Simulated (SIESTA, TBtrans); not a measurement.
## 5 atomic layers of GaSb(001), Sb-terminated, between W(100) leads (relaxed at zero bias, lead layers held): electron transport

A study of how the conductance of 5 atomic layers of GaSb(001), Sb-terminated, between W(100) leads (relaxed at zero bias, lead layers held) changes with the level of theory. The current runs along the third cell vector; the first and last atoms are layers of the leads.

Calculated with SIESTA 5.4.2 and TBtrans 5.4.2; PBE, numerical atomic orbitals (DZP), PseudoDojo norm-conserving files converted to PSML; other levels are named step by step, in the first sound run; inputs show where later runs differ.

Report form: the programs' logs are mostly left out.

**1. The structure**

The cell holds 31 atoms: 26 W, 3 Sb and 2 Ga. Cell: a = 4.497 Å, b = 4.497 Å, c = 29.413 Å, α = 90.0°, β = 90.0°, γ = 90.0°. Regions: left electrode layer, 8 atoms (8 W); scattering region, 15 atoms (10 W, 3 Sb and 2 Ga); right electrode layer, 8 atoms (8 W). The structure's axis is c.

**2. Relaxation with the leads held**

The cell was put together by a script, and a conductance hangs on how the channel binds, so the channel relaxes first, in a cell of fixed length. The input lists the atoms that are held; the electrode layers are among them, since they must match the electrode run.

Input file RELAX.fdf:

```
SystemLabel RELAX
NumberOfAtoms 31
NumberOfSpecies 3
%block ChemicalSpeciesLabel
  1 74 W
  2 51 Sb
  3 31 Ga
%endblock ChemicalSpeciesLabel
LatticeConstant 1.0 Ang
%block LatticeVectors
  4.497199 0.000000 0.000000
  0.000000 4.497199 0.000000
  0.000000 0.000000 29.412821
%endblock LatticeVectors
AtomicCoordinatesFormat Ang
%block AtomicCoordinatesAndAtomicSpecies
  0.000000 0.000000 0.795000 1
  2.248600 2.248600 0.795000 1
  2.248600 0.000000 2.385000 1
  0.000000 2.248600 2.385000 1
  0.000000 0.000000 3.975000 1
  2.248600 2.248600 3.975000 1
  2.248600 0.000000 5.565000 1
  0.000000 2.248600 5.565000 1
  0.000000 0.000000 7.155000 1
  2.248600 2.248600 7.155000 1
  2.248600 0.000000 8.745000 1
  0.000000 2.248600 8.745000 1
  0.000000 0.000000 10.864410 2
  2.248600 0.000000 12.387910 3
  2.248600 2.248600 13.911410 2
  0.000000 2.248600 15.434910 3
  0.000000 0.000000 16.958410 2
  2.248600 0.000000 19.077821 1
  0.000000 2.248600 19.077821 1
  0.000000 0.000000 20.667821 1
  2.248600 2.248600 20.667821 1
  2.248600 0.000000 22.257821 1
  0.000000 2.248600 22.257821 1
  0.000000 0.000000 23.847821 1
  2.248600 2.248600 23.847821 1
  2.248600 0.000000 25.437821 1
  0.000000 2.248600 25.437821 1
  0.000000 0.000000 27.027821 1
  2.248600 2.248600 27.027821 1
  2.248600 0.000000 28.617821 1
  0.000000 2.248600 28.617821 1
%endblock AtomicCoordinatesAndAtomicSpecies
XC.Functional GGA
XC.Authors PBE
PAO.BasisSize DZP
PAO.EnergyShift 0.01 Ry
PAO.SplitNorm 0.15
Mesh.Cutoff 200 Ry
ElectronicTemperature 1200 K
Spin non-polarized
MaxSCFIterations 100
SCF.MustConverge false
SCF.DM.Tolerance 0.001
SCF.H.Tolerance 0.01 eV
SCF.Mixer.Method Pulay
SCF.Mixer.Weight 0.1
SCF.Mixer.History 8
WriteMullikenPop 1
%block kgrid.MonkhorstPack
  3 0 0 0.0
  0 3 0 0.0
  0 0 1 0.0
%endblock kgrid.MonkhorstPack
MD.TypeOfRun Broyden
MD.Steps 14
MD.MaxForceTol 0.1 eV/Ang
MD.MaxDispl 0.15 Ang
Geometry.Must.Converge false
WriteForces true
WriteMDXmol true
%block Geometry.Constraints
  atom [1 -- 8]
  atom [24 -- 31]
%endblock Geometry.Constraints
```

On the command line:

```bash
$ OMP_NUM_THREADS=1 mpirun -n 4 siesta RELAX.fdf > relax.out
```

Elapsed: 7.5 min, on 4 MPI ranks of Intel Xeon Platinum 8375C at 2.90GHz (Ice Lake), shared host; peak memory 1.2 GiB.

The steps of the relaxation:

```
step  energy less that of the first step (eV)
   1                                   0.0000
   2                                  -0.2469
   3                                  -0.7627
   4                                  -0.9569
   5                                  -0.9697
   6                                  -1.0521
   7                                  -0.9425
   8                                  -1.0648
   9                                  -1.0492
  10                                  -1.0674
  11                                  -1.0685
  12                                  -1.0696
```

The atoms that moved most (Å):

```
atom     dx     dy      dz  length
Sb17  0.000  0.000   0.421   0.421
Sb13  0.000  0.000  -0.420   0.420
 W18  0.000  0.000   0.075   0.075
 W12  0.000  0.000  -0.068   0.068
Ga14  0.000  0.000  -0.065   0.065
Ga16  0.000  0.000   0.062   0.062
 W19  0.000  0.000   0.059   0.059
 W10  0.000  0.000   0.050   0.050
```

The relaxed structure:

```cif
data_structure
_symmetry_space_group_name_H-M 'P 1'
_symmetry_Int_Tables_number 1
_cell_length_a 4.4972
_cell_length_b 4.4972
_cell_length_c 29.4128
_cell_angle_alpha 90.000
_cell_angle_beta 90.000
_cell_angle_gamma 90.000
_cell_volume 594.87
loop_
_atom_site_label
_atom_site_type_symbol
_atom_site_fract_x
_atom_site_fract_y
_atom_site_fract_z
_atom_site_occupancy
W1 W 0.00000 0.00000 0.02703 1
W2 W 0.50000 0.50000 0.02703 1
W3 W 0.50000 0.00000 0.08109 1
W4 W 0.00000 0.50000 0.08109 1
W5 W 0.00000 0.00000 0.13515 1
W6 W 0.50000 0.50000 0.13515 1
W7 W 0.50000 0.00000 0.18920 1
W8 W 0.00000 0.50000 0.18920 1
W9 W 0.00000 0.00000 0.24315 1
W10 W 0.50000 0.50000 0.24497 1
W11 W 0.50000 0.00000 0.29565 1
W12 W 0.00000 0.50000 0.29501 1
Sb13 Sb 0.00000 0.00000 0.35510 1
Ga14 Ga 0.50000 0.00000 0.41897 1
Sb15 Sb 0.50000 0.50000 0.47295 1
Ga16 Ga 0.00000 0.50000 0.52689 1
Sb17 Sb 0.00000 0.00000 0.59088 1
W18 W 0.50000 0.00000 0.65116 1
W19 W 0.00000 0.50000 0.65063 1
W20 W 0.00000 0.00000 0.70304 1
W21 W 0.50000 0.50000 0.70122 1
W22 W 0.50000 0.00000 0.75717 1
W23 W 0.00000 0.50000 0.75734 1
W24 W 0.00000 0.00000 0.81080 1
W25 W 0.50000 0.50000 0.81080 1
W26 W 0.50000 0.00000 0.86485 1
W27 W 0.00000 0.50000 0.86485 1
W28 W 0.00000 0.00000 0.91891 1
W29 W 0.50000 0.50000 0.91891 1
W30 W 0.50000 0.00000 0.97297 1
W31 W 0.00000 0.50000 0.97297 1
```

Numbers from this step:

```yaml
free_energy: -65220.0023 eV
fermi_energy: -3.242 eV
orbitals: 584
largest_force_component_on_a_free_atom: 0.04166 eV/Å
geometry_steps: 13
```

The path lists 12 of the run's 13 geometries; the energy of the last one is missing from the table. From the first geometry to the last the energy changes by -1.07 eV.

**3. Bulk run of the lead**

This step: PBE, numerical atomic orbitals (DZP), PseudoDojo norm-conserving files converted to PSML; periodic bulk run (SIESTA 5.4.2).

System of this step: principal layer of the lead. The cell holds 8 atoms: 8 W. Cell: a = 4.497 Å, b = 4.497 Å, c = 6.360 Å, α = 90.0°, β = 90.0°, γ = 90.0°. The structure's axis is c.

First the electrode alone: a periodic run of one principal layer, saved for the self-energies. Its Fermi level is the reference for all that follows.

Input file ELEC.fdf:

```
SystemLabel ELEC
NumberOfAtoms 8
NumberOfSpecies 3
%block ChemicalSpeciesLabel
  1 74 W
  2 51 Sb
  3 31 Ga
%endblock ChemicalSpeciesLabel
LatticeConstant 1.0 Ang
%block LatticeVectors
  4.497199 0.000000 0.000000
  0.000000 4.497199 0.000000
  0.000000 0.000000 6.360000
%endblock LatticeVectors
AtomicCoordinatesFormat Ang
%block AtomicCoordinatesAndAtomicSpecies
  0.000000 0.000000 0.795000 1
  2.248600 2.248600 0.795000 1
  2.248600 0.000000 2.385000 1
  0.000000 2.248600 2.385000 1
  0.000000 0.000000 3.975000 1
  2.248600 2.248600 3.975000 1
  2.248600 0.000000 5.565000 1
  0.000000 2.248600 5.565000 1
%endblock AtomicCoordinatesAndAtomicSpecies
XC.Functional GGA
XC.Authors PBE
PAO.BasisSize DZP
PAO.EnergyShift 0.01 Ry
PAO.SplitNorm 0.15
Mesh.Cutoff 300 Ry
ElectronicTemperature 300 K
Spin non-polarized
MaxSCFIterations 200
SCF.MustConverge true
SCF.DM.Tolerance 0.0001
SCF.H.Tolerance 0.001 eV
SCF.Mixer.Method Pulay
SCF.Mixer.Weight 0.05
SCF.Mixer.History 10
WriteMullikenPop 1
%block kgrid.MonkhorstPack
  6 0 0 0.0
  0 6 0 0.0
  0 0 16 0.0
%endblock kgrid.MonkhorstPack
Diag.ParallelOverK true
TS.HS.Save true
TS.DE.Save true
```

On the command line:

```bash
$ OMP_NUM_THREADS=1 mpirun -n 4 siesta ELEC.fdf > periodic.lead.out
```

Wall time 23 s (4 MPI ranks); peak memory 0.92 GiB.

Numbers from this step:

| Quantity | Value |
| --- | --- |
| free energy | -16505.7002 eV |
| Fermi energy | -2.968 eV |
| orbitals | 152 |
| largest coupling past the next principal layer | 0 eV |

SIESTA lists orbital radii in bohr. The longest on the lead's atoms, 6.68 bohr, is 3.54 Å, so two such orbitals overlap up to 7.07 Å; the nearest atoms of layers two apart are 8.26 Å apart. The projectors of the pseudopotentials let the Hamiltonian reach a little farther than the overlap.

The open system couples each principal layer to its neighbours alone. The stored Hamiltonian has no element past the next layer.

**4. The junction at zero bias, case PBE, DZP, periodic**

This step: PBE, numerical atomic orbitals (DZP), PseudoDojo norm-conserving files converted to PSML; periodic run of the junction (SIESTA 5.4.2).

System of this step: 5 atomic layers of GaSb(001), Sb-terminated, between W(100) leads as built, then relaxed. The cell holds 31 atoms: 26 W, 3 Sb and 2 Ga. Cell: a = 4.497 Å, b = 4.497 Å, c = 29.413 Å, α = 90.0°, β = 90.0°, γ = 90.0°. Regions: left electrode layer, 8 atoms (8 W); scattering region, 15 atoms (10 W, 3 Sb and 2 Ga); right electrode layer, 8 atoms (8 W). The structure's axis is c.

The junction runs as a periodic cell, and its Hamiltonian is saved for the transmission.

Input file DEV.fdf:

```
SystemLabel DEV
NumberOfAtoms 31
NumberOfSpecies 3
%block ChemicalSpeciesLabel
  1 74 W
  2 51 Sb
  3 31 Ga
%endblock ChemicalSpeciesLabel
LatticeConstant 1.0 Ang
%block LatticeVectors
  4.497199 0.000000 0.000000
  0.000000 4.497199 0.000000
  0.000000 0.000000 29.412821
%endblock LatticeVectors
AtomicCoordinatesFormat Ang
%block AtomicCoordinatesAndAtomicSpecies
  0.000000 0.000000 0.795000 1
  2.248600 2.248600 0.795000 1
  2.248600 0.000000 2.385000 1
  0.000000 2.248600 2.385000 1
  0.000000 0.000000 3.975000 1
  2.248600 2.248600 3.975000 1
  2.248600 0.000000 5.565000 1
  0.000000 2.248600 5.565000 1
  -0.000001 0.000001 7.151607 1
  2.248599 2.248600 7.205353 1
  2.248594 -0.000000 8.695824 1
  0.000000 2.248600 8.676970 1
  -0.000005 0.000001 10.444593 2
  2.248598 0.000001 12.323038 3
  2.248600 2.248600 13.910658 2
  0.000000 2.248601 15.497263 3
  0.000001 0.000001 17.379504 2
  2.248600 0.000001 19.152445 1
  -0.000000 2.248600 19.136799 1
  -0.000000 -0.000003 20.678409 1
  2.248598 2.248598 20.624830 1
  2.248597 -0.000017 22.270491 1
  -0.000003 2.248594 22.275528 1
  0.000000 0.000000 23.847821 1
  2.248600 2.248600 23.847821 1
  2.248600 0.000000 25.437821 1
  0.000000 2.248600 25.437821 1
  0.000000 0.000000 27.027821 1
  2.248600 2.248600 27.027821 1
  2.248600 0.000000 28.617821 1
  0.000000 2.248600 28.617821 1
%endblock AtomicCoordinatesAndAtomicSpecies
XC.Functional GGA
XC.Authors PBE
PAO.BasisSize DZP
PAO.EnergyShift 0.01 Ry
PAO.SplitNorm 0.15
Mesh.Cutoff 300 Ry
ElectronicTemperature 300 K
Spin non-polarized
MaxSCFIterations 200
SCF.MustConverge true
SCF.DM.Tolerance 0.0001
SCF.H.Tolerance 0.001 eV
SCF.Mixer.Method Pulay
SCF.Mixer.Weight 0.05
SCF.Mixer.History 10
WriteMullikenPop 1
%block kgrid.MonkhorstPack
  6 0 0 0.0
  0 6 0 0.0
  0 0 2 0.0
%endblock kgrid.MonkhorstPack
%block TS.Elecs
  Left
  Right
%endblock TS.Elecs
%block TS.Elec.Left
  HS ELEC.TSHS
  DM-init bulk
  chemical-potential Left
  semi-inf-direction -A3
  electrode-position 1
  bulk true
  Eta 0.0001 eV
  Out-of-core true
  tbt.Out-of-core false
%endblock TS.Elec.Left
%block TS.Elec.Right
  HS ELEC.TSHS
  DM-init bulk
  chemical-potential Right
  semi-inf-direction +A3
  electrode-position end -1
  bulk true
  Eta 0.0001 eV
  Out-of-core true
  tbt.Out-of-core false
%endblock TS.Elec.Right
%block TS.ChemPots
  Left
  Right
%endblock TS.ChemPots
%block TS.ChemPot.Left
  mu V/2
  contour.eq
    begin
      C-Left
      T-Left
    end
%endblock TS.ChemPot.Left
%block TS.Contour.C-Left
  part circle
  from -100.0 eV + V/2 to -10 kT + V/2
  points 40
  method g-legendre
%endblock TS.Contour.C-Left
%block TS.Contour.T-Left
  part tail
  from prev to inf
  points 10
  method g-fermi
%endblock TS.Contour.T-Left
%block TS.ChemPot.Right
  mu -V/2
  contour.eq
    begin
      C-Right
      T-Right
    end
%endblock TS.ChemPot.Right
%block TS.Contour.C-Right
  part circle
  from -100.0 eV - V/2 to -10 kT - V/2
  points 40
  method g-legendre
%endblock TS.Contour.C-Right
%block TS.Contour.T-Right
  part tail
  from prev to inf
  points 10
  method g-fermi
%endblock TS.Contour.T-Right
TS.Elecs.Neglect.Principal true
TS.Contours.Eq.Pole 2.5 eV
%block TS.Contours.nEq
  neq
%endblock TS.Contours.nEq
%block TS.Contour.nEq.neq
  part line
  from -|V|/2 - 5 kT to |V|/2 + 5 kT
  delta 0.02 eV
  method mid-rule
%endblock TS.Contour.nEq.neq
Diag.ParallelOverK true
SaveElectrostaticPotential true
DM.UseSaveDM true
SolutionMethod diagon
TS.HS.Save true
```

On the command line:

```bash
$ OMP_NUM_THREADS=1 mpirun -n 4 siesta DEV.fdf > periodic.scf0.out
```

Elapsed: 3.5 min, on 4 MPI ranks; peak memory 1.6 GiB.

This step gave:

- free energy: -65220.2267 eV
- Fermi energy: -3.264 eV
- orbitals: 584
- lead step: 0.05444 eV

This run is periodic; the leads' self-energies come in only at the next step. Counted from each run's Fermi level, the end layer's on-site energies lie 0.054 eV from those of the bulk electrode, a step that scatters a little. The largest force on an atom between the electrode layers is 0.37 eV/Å.

**5. Transmission at zero bias, case PBE, DZP, periodic**

This step: PBE, numerical atomic orbitals (DZP), PseudoDojo norm-conserving files converted to PSML; Hamiltonian of the periodic cell between leads' self-energies (TBtrans 5.4.2).

T(E) comes from the Green function of the saved Hamiltonian with both leads attached, energy by energy.

Input file TBT.fdf:

```
TS.Voltage 0 eV
TBT.HS DEV.TSHS
%block TBT.k
  12 0 0 0.0
  0 12 0 0.0
  0 0 1 0.0
%endblock TBT.k
%block TBT.Contour.line
  from -1.02 eV to 1.02 eV
  delta 0.04 eV
  method mid-rule
%endblock TBT.Contour.line
TBT.T.Bulk true
TBT.DOS.Gf true
TBT.T.Eig 0
TBT.Elecs.Eta 0.0001 eV
%include DEV.fdf
```

On the command line:

```bash
$ OMP_NUM_THREADS=1 mpirun -n 4 tbtrans TBT.fdf > periodic.tbt0.out
```

The job ended after 3.8 min (4 MPI ranks; peak memory 0.28 GiB).

Numbers from this step:

```yaml
transmission_at_the_fermi_level: 0.2687
open_channels_of_the_lead: 2.568
conductance: 0.2685 G₀
conductance_per_area: 1.03e14 S/m²
```

One spin. The transmission by energy, zero at the Fermi level:

energy (eV), transmission and a bar from the least value:
```
   -1.000      0.127 ####
   -0.920      0.132 #####
   -0.800      0.177 ########
   -0.760      0.232 #############
   -0.720      0.175 ########
   -0.680      0.215 ###########
   -0.600      0.070 
   -0.520      0.135 #####
   -0.480      0.290 #################
   -0.440      0.185 #########
   -0.320      0.117 ####
   -0.240      0.144 ######
   -0.160      0.192 ##########
   -0.040      0.287 #################
    0.000      0.269 ################
    0.040      0.259 ###############
    0.160      0.256 ###############
    0.240      0.248 ##############
    0.320      0.233 #############
    0.440      0.289 #################
    0.520      0.312 ###################
    0.600      0.428 ############################
    0.640      0.450 ##############################
    0.720      0.361 #######################
    0.800      0.370 ########################
    0.920      0.416 ###########################
    1.000      0.451 ##############################
```

At the mean Fermi level; k in fractions of b1, b2. Transmission by k, the first 40 of 74 rows:

```
      k1       k2    weight         t
 -0.4167        0   0.01389    0.4932
 -0.3333        0   0.01389     0.214
   -0.25        0   0.01389    0.1675
 -0.1667        0   0.01389    0.7108
-0.08333        0   0.01389    0.5448
       0        0  0.006944   0.08926
     0.5        0  0.006944   7.31e-7
 -0.4167  0.08333   0.01389    0.6589
 -0.3333  0.08333   0.01389    0.2079
   -0.25  0.08333   0.01389   0.09962
 -0.1667  0.08333   0.01389     0.704
-0.08333  0.08333   0.01389    0.8493
       0  0.08333   0.01389    0.5359
 0.08333  0.08333   0.01389    0.8493
  0.1667  0.08333   0.01389     0.704
    0.25  0.08333   0.01389   0.09962
  0.3333  0.08333   0.01389    0.2079
  0.4167  0.08333   0.01389    0.6589
     0.5  0.08333   0.01389   3.97e-7
 -0.4167   0.1667   0.01389    0.6859
 -0.3333   0.1667   0.01389    0.1737
   -0.25   0.1667   0.01389   0.01016
 -0.1667   0.1667   0.01389   7.17e-5
-0.08333   0.1667   0.01389     0.825
       0   0.1667   0.01389    0.7676
 0.08333   0.1667   0.01389     0.825
  0.1667   0.1667   0.01389   7.17e-5
    0.25   0.1667   0.01389   0.01016
  0.3333   0.1667   0.01389    0.1737
  0.4167   0.1667   0.01389    0.6859
     0.5   0.1667   0.01389   1.18e-7
 -0.4167     0.25   0.01389  0.001833
 -0.3333     0.25   0.01389    0.1366
   -0.25     0.25   0.01389   2.41e-4
 -0.1667     0.25   0.01389   0.01368
-0.08333     0.25   0.01389    0.1224
       0     0.25   0.01389     0.192
 0.08333     0.25   0.01389    0.1224
  0.1667     0.25   0.01389   0.01368
    0.25     0.25   0.01389   2.41e-4
```

Mulliken DOS an atom, one spin over height of the atomic layer and energy from the Fermi level.

Ten even steps from '_' (0.1 states/eV) to '@' (4.8 states/eV), each cell a mean:
```
__________________..
____________________
____________________
____________________
____________________
____________________
____________________
____________________
____________________
__..________::@@..--
__..________________
____________________
__..__________..____
__..__________..____
__::__________--..__
__..__________..____
__..__________..____
__..__________..____
__..__________..____
__..__________..____
____________________
____________________
```
Columns: height of the atomic layer (Å) from 7.18 to 22.3 (not evenly spaced); rows upwards: energy from the Fermi level (eV) from -1 to 1.

One spin. The open channels of the lead by energy, zero at the Fermi level:

```
energy (eV)  open channels of the lead
     -1.000                       2.68
     -0.920                       2.73
     -0.880                       2.65
     -0.800                       2.54
     -0.720                       2.49
     -0.640                       2.43
     -0.600                       2.43
     -0.520                       2.49
     -0.440                       2.35
     -0.360                       2.24
     -0.320                       2.24
     -0.240                       2.29
     -0.160                       2.37
     -0.120                       2.32
     -0.040                       2.33
      0.000                       2.57
      0.040                       2.60
      0.120                       2.68
      0.160                       2.85
      0.240                       2.93
      0.320                       3.21
      0.360                       3.23
      0.440                       3.60
      0.520                       3.62
      0.600                       3.73
      0.640                       3.82
      0.720                       4.22
      0.800                       4.44
      0.880                       4.61
      0.920                       4.64
      1.000                       4.69
```

One spin; device region. Density of states, device against energy, zero at the Fermi level; read off at these points:

energy (eV), density of states, device (states/eV) and a bar:
```
   -1.000        3.0 
   -0.960        3.2 
   -0.880        3.6 
   -0.840        3.8 #
   -0.800        5.1 ##
   -0.760        8.5 ####
   -0.720        5.8 ##
   -0.680        5.7 ##
   -0.640        5.7 ##
   -0.560        6.4 ###
   -0.520        5.2 ##
   -0.440        4.9 #
   -0.400        5.0 ##
   -0.360        8.2 ####
   -0.320       14.9 #########
   -0.280        4.4 #
   -0.240        5.1 ##
   -0.200        4.5 #
   -0.120        5.4 ##
   -0.080        4.4 #
   -0.040        4.4 #
    0.000        4.2 #
    0.040        5.0 ##
    0.080        4.1 #
    0.120       42.5 ##############################
    0.200        4.1 #
    0.240        4.9 #
    0.280        3.5 
    0.360        3.6 
    0.400        3.9 #
    0.440        5.8 ##
    0.520        4.7 #
    0.560        4.8 #
    0.640        4.8 #
    0.680        5.3 ##
    0.720        4.8 #
    0.800        5.2 ##
    0.840        4.9 #
    0.880        5.5 ##
    0.960        5.3 ##
    1.000        5.3 ##
```

The conductance is 0.269 G0. By hand: With G0 = 2e²/h = 77.48 µS, G = 0.269 × 77.48 µS = 20.8 µS, a resistance of 48.1 kΩ a cell. Per area that is a resistance of 0.00972 Ω µm², or 8.68 fΩ m² once the contact resistance of the lead's 2.506 channels (thermal mean) is taken off.

(Part 1 of 2 ends here.)

[Logs are printed without paths, hosts, clocks, repeated set-up lines and the standing remarks that a program may print on its own settings, such as how far it seeks lower states.]

[Hosts, paths, dates, database ids (printed as entryN), source tags and the programs' standing remarks are cut or masked in the printed files.]
